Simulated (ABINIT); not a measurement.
AlGaAs2 (zincblende [001] superlattice) (P-4m2), treated twice.

The structure was built from a prototype and need not be the compound's stable phase.

```xyz
8
Lattice="4.0121 0.0000 0.0000 0.0000 4.0121 0.0000 0.0000 0.0000 11.3079" Properties=species:S:1:pos:R:3 pbc="T T T"
Ga    0.0000    0.0000    0.7111
As    2.0060    0.0000    2.1202
Ga    2.0060    2.0060    3.5293
As    0.0000    2.0060    4.9437
Al    0.0000    0.0000    6.3569
As    2.0060    0.0000    7.7742
Al    2.0060    2.0060    9.1915
As    0.0000    2.0060   10.6047
```

The structure was relaxed with PBEsol. The structure type comes from a generator and need not be one that this composition takes. The runs that relaxed it are not among those shown.

The first (ABINIT, G0W0 on PBEsol, norm-conserving files, 4×4×1 mesh, 291 bands, screening to 130.6 eV, Godby-Needs plasmon pole) moved the gap on the mesh from 1.05 eV to 1.64 eV.

Question: What gap does the second give (ABINIT, evGW on PBEsol, norm-conserving files, 4×4×1 mesh, 291 bands, screening to 130.6 eV, Godby-Needs plasmon pole, carried to self-consistency)?

1.73 eV, that is +0.09 eV from the first. Updating W too weakens the screening and widens the gap further.

The 4×4×1 mesh is coarse for this cell, which bears on the long-range parts of exchange and screening.

In the updated screening the q = 0 part is built from Kohn-Sham bands under a rigid shift, the other q from the quasiparticle levels.

Measured cost of this study's runs, whether or not they are used above (ABINIT, PBEsol, AlGaAs2, 8 atoms, cutoff 45 Ha), all on 4 MPI ranks of Arm Neoverse V1, shared host:

| run | k-mesh | bands | screening cutoff | frequencies | runs | wall time |
| --- | --- | --- | --- | --- | --- | --- |
| SCF | 4×4×2 | – | – | – | 1 | 7 min |
| states at fixed density | 4×4×1 | 319 | – | – | 1 | 13 min |
| screening | 4×4×1 | 291 | 4.8 Ha | plasmon pole | 1 | 20 min |
| G0W0 self-energy | 4×4×1 | 291 | 4.8 Ha | plasmon pole | 1 | 46 s |
| screening, one cycle | 4×4×1 | 291 | 4.8 Ha | plasmon pole | 4 | 8.9 to 11 min each |
| evGW self-energy, one cycle | 4×4×1 | 291 | 4.8 Ha | plasmon pole | 2 | 23 to 24 min each |

Each time is that of one step. Some steps read the files of earlier runs, which need not all be listed here.

[Paths, hosts, dates, memory and timing lines, banners, echoed tables and standing remarks are left out of the program output.]

[Logs are printed without paths, hosts, clocks, repeated set-up lines and the standing remarks that a program may print on its own settings, such as how far it seeks lower states.]

[Runs of the session that timed out or met a known fault of the program may be left out.]

[Hosts, paths, dates, database ids (printed as entryN), source tags and the programs' standing remarks are cut or masked in the printed files.]

[G0W0 gaps are taken among the corrected bands and points alone; a level outside them can change the order at an edge.]

[Where the unnamed code stands beside ABINIT at settings called matched, ABINIT's density can come from a denser mesh and the files from another edition; pairs whose starting gaps differed by over 0.03 eV were left out, so agreement reads better than it is.]
